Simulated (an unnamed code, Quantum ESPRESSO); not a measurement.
# N on hollow sites of W(110): the work function of the upper face at a withheld member of a series

**Set-up.** Quantum ESPRESSO 7.5, PBE, GBRV ultrasoft. Slabs of 3 layers, covered on the upper face; adsorbates and the top layer relax in a periodic cell, the rest is held (the clean slab relaxes both outer layers); a run under open boundaries (ESM, bc1) gives both vacuum levels. Cells of one to 9 surface sites carry the coverages, on meshes of like density; cold smearing of 0.02 Ry. The slabs take the lattice constants of the bulk relaxed by the same program. The series steps the coverage.

| coverage | work function of the upper face (eV) |
| --- | --- |
| 0 ML | 4.838 |
| 0.1111 ML | 4.976 |
| 0.1667 ML | 5.040 |
| 0.25 ML | 5.082 |
| 0.3333 ML | 5.406 |

One more run was made and is withheld. What is the work function of the upper face at 0.5 ML?

**Fit.** The rows at 0.25 ML and 0.3333 ML give a slope of (5.406 − (5.082))/(0.3333 − (0.25)) = 3.89, so a straight line gives 6.054 eV. A parabola through these and the row at 0.1667 ML gives 6.901 eV.

**The withheld run.** 5.712 eV. The line misses by +0.342 and the parabola by +1.189 eV. The line does better here.

**Limits.** Thin slabs, one site and one ordered pattern a coverage; no reconstruction or subsurface sites; meshes differ a little between cells. Members without a usable value, or on the other side of zero field or charge, are not listed.

Measured cost of this study's runs, whether or not they are used above (Quantum ESPRESSO's pw.x, PBE, cutoff 40 Ry), all on 8 MPI ranks of Arm Neoverse V1, shared host:

| run | formula | atoms | k-mesh | wall time |
| --- | --- | --- | --- | --- |
| relaxation of atoms | W | 3 | 9×9×1 | 61 s |
| SCF | W | 3 | 9×9×1 | 25 s |
| relaxation of atoms | W27N | 28 | 3×3×1 | 1.7 h |
| SCF | W27N | 28 | 3×3×1 | 25 min |
| relaxation of atoms | W18N | 19 | 3×5×1 | 74 min |
| SCF | W18N | 19 | 3×5×1 | 11 min |
| relaxation of atoms | W12N | 13 | 5×5×1 | 33 min |
| SCF | W12N | 13 | 5×5×1 | 4.9 min |
| relaxation of atoms | W9N | 10 | 3×9×1 | 15 min |
| SCF | W9N | 10 | 3×9×1 | 4 min |
| relaxation of atoms | W6N | 7 | 5×7×1 | 6.2 min |
| SCF | W6N | 7 | 5×7×1 | 83 s |
